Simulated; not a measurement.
**ScBr3 monolayer in a perpendicular field**

What dipole does a perpendicular field induce in the ScBr3 monolayer, and does the gap follow? A positive field points along +c.

Calculated with an electronic-structure code; plane-wave DFT, PBE-D3(BJ), built-in PAW.

This is a report of a sequence of runs, with most program output left out.

## (1) Set-up

The cell holds 8 atoms: 6 Br and 2 Sc. Its edges and angles: a = 7.152 Å, b = 7.152 Å, c = 37.562 Å, α = 90.0°, β = 90.0°, γ = 120.0°. Vacuum lies along c.

## (2) Relaxing the slab

The starting cell is a guess, so the in-plane lattice and the atoms are relaxed first, with the slab cut off from its images along the normal.

The input, input.yaml:

```yaml
crystal:
  lattice:
    - [7.1525, 0.0, 0.0]
    - [-3.57625, 6.1942467006, 0.0]
    - [0.0, 0.0, 37.5615400007]
  atoms:
    - { symbol: Br, position: [0.64, 0.0, 0.4565840485] }
    - { symbol: Br, position: [0.0, 0.64, 0.4565840485] }
    - { symbol: Br, position: [0.36, 0.36, 0.4565840485] }
    - { symbol: Sc, position: [0.3333333333, 0.6666666667, 0.5] }
    - { symbol: Sc, position: [0.6666666667, 0.3333333333, 0.5] }
    - { symbol: Br, position: [0.36, 0.0, 0.5434159515] }
    - { symbol: Br, position: [0.0, 0.36, 0.5434159515] }
    - { symbol: Br, position: [0.64, 0.64, 0.5434159515] }
  periodic: [true, true, false]
kpoints:
  mp_grid: { grid: [6, 6, 1] }
hamiltonian:
  xc: pbe
  dispersion: d3bj
scf:
  occupations: { method: fermi_dirac, width: 0.05 }
  convergence: { dr2_threshold: 1.0e-09 }
relax:
  f_tol: 0.004
  max_steps: 90
  cell: {}
output:
  write_potential: true
  write_density: true
  volumetric_format: npy
```

On the command line:

```bash
$ dft run input.yaml --threads 4 --pin off --max-ram 6144MiB --backend cpu --events-out ev --progress --plain --runs-dir out
```

It took 49 s on 4 threads of AMD EPYC 7R43, shared host; peak memory 2.3 GiB.

Relaxation path:

```csv
step,energy less that of the first step (eV),largest force component (eV/Å),volume (Å³)
1,0.0000,0.8871,1664.14
2,-0.6579,0.2886,1619.43
3,-0.8254,0.0227,1554.78
4,-0.9124,0.0533,1454.86
5,-0.9206,0.0068,1443.08
6,-0.9206,0.0001,1445.12
7*,-0.9177,0.0001,1445.12
```

Relaxation steps marked * repeat the geometry before them on a plane-wave basis chosen anew for their cell, so energy and pressure can jump there.

Forces are held to the 12 operations that the run works with; a distortion that breaks them can't arise in this run.

```csv
cell as run,before,after,change
a (Å),7.152,6.665,-6.8 %
b (Å),7.152,6.665,-6.8 %
```

The atoms that moved most (Å, along periodic axes as changes of fractional coordinates times the final cell, across vacuum about the mean position):

```csv
atom,dx,dy,dz,length
Br6,-0.056,0.000,-0.097,0.112
Br7,0.028,-0.049,-0.097,0.112
Br8,0.028,0.049,-0.097,0.112
Br3,-0.028,-0.049,0.097,0.112
Br2,-0.028,0.049,0.097,0.112
Br1,0.056,0.000,0.097,0.112
```

Numbers from this step:

* gap on the k-mesh: 3.005 eV

The lattice constant a goes from 7.152 to 6.665 Å.

## (3) Atoms held, field 0

A sawtooth potential applies the field, turning back in the middle of the vacuum. With the dipole correction the typed value is the field outside the slab. The induced dipole is small, so the SCF threshold is tight.

The cell differs from the one that the last finished run ended in (c 37.562 → 21.067 Å).

The input, input.yaml:

```yaml
crystal:
  lattice:
    - [6.6652357676, 0.0, 0.0]
    - [-3.3326178838, 5.7722634969, 0.0]
    - [0.0, 0.0, 21.0671216334]
  atoms:
    - { symbol: Br, position: [0.648412852, 0.0, 0.4272059637] }
    - { symbol: Br, position: [0.0, 0.648412852, 0.4272059637] }
    - { symbol: Br, position: [0.351587148, 0.351587148, 0.4272059637] }
    - { symbol: Sc, position: [0.3333333333, 0.6666666667, 0.5] }
    - { symbol: Sc, position: [0.6666666667, 0.3333333333, 0.5] }
    - { symbol: Br, position: [0.351587148, 0.0, 0.5727940363] }
    - { symbol: Br, position: [0.0, 0.351587148, 0.5727940363] }
    - { symbol: Br, position: [0.648412852, 0.648412852, 0.5727940363] }
kpoints:
  mp_grid: { grid: [6, 6, 1] }
  band_path:
    path: [[0, 0, 0], [0.5, 0, 0], [0.33333333, 0.33333333, 0], [0, 0, 0]]
    npoints: 16
hamiltonian:
  xc: pbe
  dispersion: d3bj
scf:
  occupations: { method: fermi_dirac, width: 0.02585 }
  convergence: { dr2_threshold: 1.0e-10 }
efield:
  axis: 3
  dipole_correction: true
  ramp_position: 0.97
  ramp_width: 0.06
  amplitude: 0
output:
  dos: { projected: true, e_range: [-6, 5] }
  write_potential: true
  write_density: true
  volumetric_format: npy
  elf: true
```

Wall time 14 s (4 threads); peak memory 1.6 GiB; 54 s of CPU time.

Numbers from this step:

```yaml
dipole_along_the_normal: -1.70e-6 e·Å
gap_along_the_path: 3.005 eV
smallest_direct_gap_along_the_path: 3.089 eV
ionisation_energy_upper_face: 7.187 eV
electron_affinity_upper_face: 4.182 eV
gap_the_smaller_of_path_and_mesh: 3.005 eV
```

Running mean over a fixed 2.8 Å (it still follows the layers) of the planar mean; the ramp of the sawtooth is left out. Table of electron's electrostatic potential energy less the Fermi level by z:

```csv
z (Å),electron's electrostatic potential energy less the Fermi level (eV)
3.0,5.70
3.5,5.70
4.0,5.70
4.5,5.70
5.0,5.70
5.5,5.69
6.0,5.67
6.5,5.56
7.0,4.98
7.5,3.05
8.0,0.610
8.5,-1.04
9.0,-2.52
9.5,-4.04
10.0,-4.32
10.5,-4.02
11.0,-4.26
11.5,-4.16
12.0,-2.74
12.5,-1.21
13.0,0.326
13.5,2.71
14.0,4.80
14.5,5.52
15.0,5.66
15.5,5.69
16.0,5.70
16.5,5.70
17.0,5.70
17.5,5.70
18.0,5.70
```

The density of states has structure finer than the step of the table below, so its rows give means over 0.25 eV, whole bins alone (the curve runs from -6 to 2.88 eV). Peaks (eV: height): -3.740: 45.7, -3.350: 38.1, -2.800: 83.5, -2.440: 31.9, -1.750: 35.1, 1.550: 41.3, 2.050: 56.0.

The density of states by energy, zero at the Fermi level of the run, which the smearing sets inside the gap; means over each step:

```csv
energy (eV),density of states (states/eV a cell)
-4.75,0
-4.50,7.01
-4.25,7.39
-4.00,2.46
-3.75,18.6
-3.50,10.9
-3.25,11.4
-3.00,11.3
-2.75,14.4
-2.50,12.4
-2.25,11.6
-2.00,12.5
-1.75,13.4
-1.50,3.53
-1.25,0
-1.00,0
-0.75,0
-0.50,0
-0.25,0
0.00,0
0.25,0
0.50,0
0.75,0
1.00,0
1.25,0
1.50,10.2
1.75,12.7
2.00,12.0
2.25,13.1
2.50,0
```

Projected DOS per atom over height of the atomic layer and energy from the Fermi level. Layers: Br3 Sc2 Br3 from below.

Ten even steps from '0' (0.0 states/eV) to '9' (5.4 states/eV), each cell a mean:
```
000
080
090
060
000
000
000
000
000
000
000
404
303
303
313
313
313
101
101
000
000
000
```
Columns: height of the atomic layer (Å) from 9 to 12.1; rows upwards: energy from the Fermi level (eV) from -5.96 to 2.86.

The electronic bands at the labelled points (eV, zero at the Fermi level of the run, which the smearing sets inside the gap):

```csv
point,band 29,band 30,band 31,band 32,band 33,band 34,band 35,band 36
Γ,-1.77,-1.77,-1.49,-1.49,1.82,1.82,1.85,1.92
halfway,-2.08,-1.83,-1.76,-1.60,1.68,1.72,1.87,2.07
M,-2.09,-1.90,-1.78,-1.57,1.52,1.60,1.91,2.00
halfway,-2.00,-1.94,-1.76,-1.66,1.54,1.57,1.83,2.03
K,-2.01,-1.97,-1.75,-1.75,1.55,1.55,1.76,2.05
halfway,-1.92,-1.86,-1.77,-1.66,1.67,1.67,1.85,2.06
Γ,-1.77,-1.77,-1.49,-1.49,1.82,1.82,1.85,1.92
```

Electrostatic potential energy in the ca plane at fractional y = 0.333, with atoms of Br and Sc within 0.2 Å of it. With pseudopotentials it is smooth inside the atoms' cores, unlike the true potential.

Ten even steps from '0' (-54 eV) to '9' (3 eV), each cell a mean:
```
99999999999999999999999999600017999999999999
99999999999999999999999999841158999999999999
99999999999999999999998888887789999999999999
99999999999999999999987655788999999999999999
99999999999999999999986201578999999999999999
99999999999999999999985000378999999999999999
99999999999999999999985100378999999999999999
99999999999999999999987423689999999999999999
99999999999999999999888777889999999999999999
99999999999999999985357888999999999999999999
99999999999999999950004899999999999999999999
99999999999999999830003899999999999999999999
99999999999999999850004899999999999999999999
99999999999999999984347999999999999999999999
99999999999999999998889999999999999999999999
99999999999999999999999999976689999999999999
99999999999999999999999999730048999999999999
99999999999999999999999999600007999999999999
```
Columns run along c (16.0 Å, from fractional 0.08 to 0.84 of the cell; values clipped at the 3rd and 97th percentile), rows up along a (6.7 Å). Atoms in or near the plane, at fractional coordinates: Br at (0.43, 0.35), Sc at (0.50, 0.67), Br at (0.57, 0.00).

Valence density in the ca plane at fractional y = 0.333, with atoms of Br and Sc within 0.2 Å of it. It is the smooth field of the valence electrons, not physical close to the nuclei.

Ten steps, logarithmic in the rise over the least value, from '0' (0.0 e/Å³) to '9' (7.1 e/Å³), each cell a mean:
```
00000000000000000000000113554564210000000000
00000000000000000000111113456654200000000000
00000000000000000001111123345442100000000000
00000000000000000001112465433321000000000000
00000000000000000001124798632110000000000000
00000000000000000000126999731100000000000000
00000000000000000001125899731100000000000000
00000000000000000011224677421100000000000000
00000000000000000123443333211110000000000000
00000000000000001245554321111100000000000000
00000000000000001356555421111000000000000000
00000000000000002455355421000000000000000000
00000000000000001355555421000000000000000000
00000000000000001245554311111110000000000000
00000000000000000123443211223321000000000000
00000000000000000011221112345542100000000000
00000000000000000000000012455554200000000000
00000000000000000000000013554464210000000000
```
Columns run along c (16.0 Å, from fractional 0.08 to 0.84 of the cell), rows up along a (6.7 Å). Atoms in or near the plane, at fractional coordinates: Br at (0.43, 0.35), Sc at (0.50, 0.67), Br at (0.57, 0.00).

ELF in the ca plane at fractional y = 0.333, with atoms of Br and Sc within 0.2 Å of it. It is the smooth field of the valence electrons, not physical close to the nuclei.

Ten even steps from '0' (0.00) to '9' (0.89), each cell a mean:
```
00000000000000000000000037960189863100000000
00000000000000000000000016997799752100000000
00000000000000000000100002589998531000000000
00000000000000000000000354246764210000000000
00000000000000000000003777511210000000000000
00000000000000000000005725710000000000000000
00000000000000000000004746610000000000000000
00000000000000000134422676300000000000000000
00000000000000013578885221001000000000000000
00000000000000136899999620000000000000000000
00000000000000247996259851000000000000000000
00000000000000257992028851000000000000000000
00000000000000247995259851000000000000000000
00000000000000136899899730122221000000000000
00000000000000013678987411477765310000000000
00000000000000001235553114899998631000000000
00000000000000000000000027986699852100000000
00000000000000000000000038950179863100000000
```
Columns run along c (16.0 Å, from fractional 0.08 to 0.84 of the cell), rows up along a (6.7 Å). Atoms in or near the plane, at fractional coordinates: Br at (0.43, 0.35), Sc at (0.50, 0.67), Br at (0.57, 0.00).

The gap is 3.00 eV, with the valence edge 7.19 eV and the conduction edge 4.18 eV under the upper vacuum level.

## (4) Single point, field 0.1 V/Å

input.yaml, as its differences from that of step 3:

```diff
@@ -30,5 +30,4 @@
   ramp_width: 0.06
-  amplitude: 0
+  amplitude: 0.1
 output:
-  dos: { projected: true, e_range: [-6, 5] }
   write_potential: true
@@ -36,2 +35 @@
   volumetric_format: npy
-  elf: true
```

The job ended after 14 s (4 threads; peak memory 1.5 GiB).

The dipole is 0.0973 e·Å, and the gap 3.004 eV.

## (5) Single point, field -0.1 V/Å

input.yaml, as its differences from that of step 4:

```diff
@@ -30,3 +30,3 @@
   ramp_width: 0.06
-  amplitude: 0.1
+  amplitude: -0.1
 output:
```

Wall time 14 s (4 threads); peak memory 1.5 GiB.

The dipole is -0.0973 e·Å, and the gap 3.004 eV.

## (6) Response, atoms held

This step: plane-wave DFT, PBE-D3(BJ), built-in PAW; response to a field along the normal, atoms held.

The dipoles give the slope, and the difference of two potentials shows where the field is screened.

This step gave:

* equivalent conductor thickness p/(ε₀AE): 4.577 Å
* distance between the outer atoms: 3.067 Å

Dipole of the cell against applied field:

```csv
applied field (V/Å),dipole of the cell (e·Å)
-0.1000,-0.0973
0.0000,-1.7e-6
0.1000,0.0973
```

Local field over the applied field, running mean. From the potentials at -0.1 and 0.1 V/Å; running mean over 2.5 Å. Local field over applied field against z:

z (Å), local field over applied field and a bar from the least value:
```
     4.10      1.000 ##############################
     4.54      0.999 ##############################
     4.97      0.998 ##############################
     5.41      0.994 ##############################
     5.85      0.984 #############################
     6.29      0.959 #############################
     6.73      0.901 ##########################
     7.17      0.797 #######################
     7.61      0.658 ##################
     8.05      0.507 ############
     8.49      0.361 #######
     8.92      0.249 ###
     9.36      0.187 #
     9.80      0.168 
    10.24      0.162 
    10.83      0.162 
    11.27      0.168 
    11.70      0.187 #
    12.14      0.249 ###
    12.58      0.361 #######
    13.02      0.507 ############
    13.46      0.658 ##################
    13.90      0.797 #######################
    14.34      0.901 ##########################
    14.78      0.959 #############################
    15.22      0.984 #############################
    15.65      0.994 ##############################
    16.09      0.998 ##############################
    16.53      0.999 ##############################
    16.97      1.000 ##############################
```

Electrons, planar mean, per unit field. Table of induced electron density by z:

```csv
z (Å),induced electron density (e/Å³ per V/Å)
4.5,2.0e-6
5.0,7.5e-6
5.5,2.7e-5
6.0,9.3e-5
6.5,3.0e-4
7.0,8.7e-4
7.5,0.00216
8.0,0.00357
8.5,0.00223
9.0,8.2e-4
9.5,-2.6e-4
10.0,-0.00140
10.5,-8.9e-5
11.0,0.00130
11.5,5.1e-4
12.0,-7.3e-4
12.5,-0.00194
13.0,-0.00361
13.5,-0.00239
14.0,-9.9e-4
14.5,-3.5e-4
15.0,-1.1e-4
15.5,-3.2e-5
16.0,-9.0e-6
16.5,-2.4e-6
```

The smaller of the gaps on the path and on the k-mesh, counted as 0 under 0.03 eV; in a wide-gap layer a fall can come from a state in the tilted vacuum. The gap stays at 3.00 eV for applied field from -0.1 to 0.1 V/Å.

By hand: between -0.1 and 0.1 V/Å the dipole changes by 0.1946 e·Å, a slope of 0.9732 e·Å²/V. A perfect conductor of thickness t has p = ε₀AEt, so t = 180.95 × 0.9732 / 38.473 = 4.58 Å (e/ε₀ = 180.95 V·Å, A in Å²).

The induced dipole is that of a conductor 4.58 Å thick.

## (7) What came out

```yaml
gap_without_field: 3.00 eV
ionisation_energy_upper_face: 7.19 eV
electron_affinity_upper_face: 4.18 eV
equivalent_conductor_thickness_atoms_held: 4.58 Å
```

What this shows: The induced dipole equals that of a perfect conductor 4.58 Å thick, while the outer atoms lie 3.07 Å apart; an out-of-plane ε follows only once a thickness t is chosen, by 1 − 1/ε = 4.58 Å / t. The gap stays within 0.01 eV of 3.00 eV over the fields run, up to 0.1 V/Å in size. Semilocal functionals give gaps that are too small, and excitons are not included. Spin-orbit coupling is left out.

[Logs are printed without paths, hosts, clocks, repeated set-up lines and the standing remarks that a program may print on its own settings, such as how far it seeks lower states.]

[Hosts, paths, dates, database ids (printed as entryN), source tags and the programs' standing remarks are cut or masked in the printed files.]

[Maps of the electrostatic potential energy from the program leave out the sawtooth potential of an applied field or a dipole correction, so their vacuum need not be flat; planar profiles and work functions include it.]

[The density of states shown here was stored with 400 of the rows of the run's finer table, so its peaks can read low, often by over a quarter, or be missed, and its means over a window can be off by a tenth or more.]
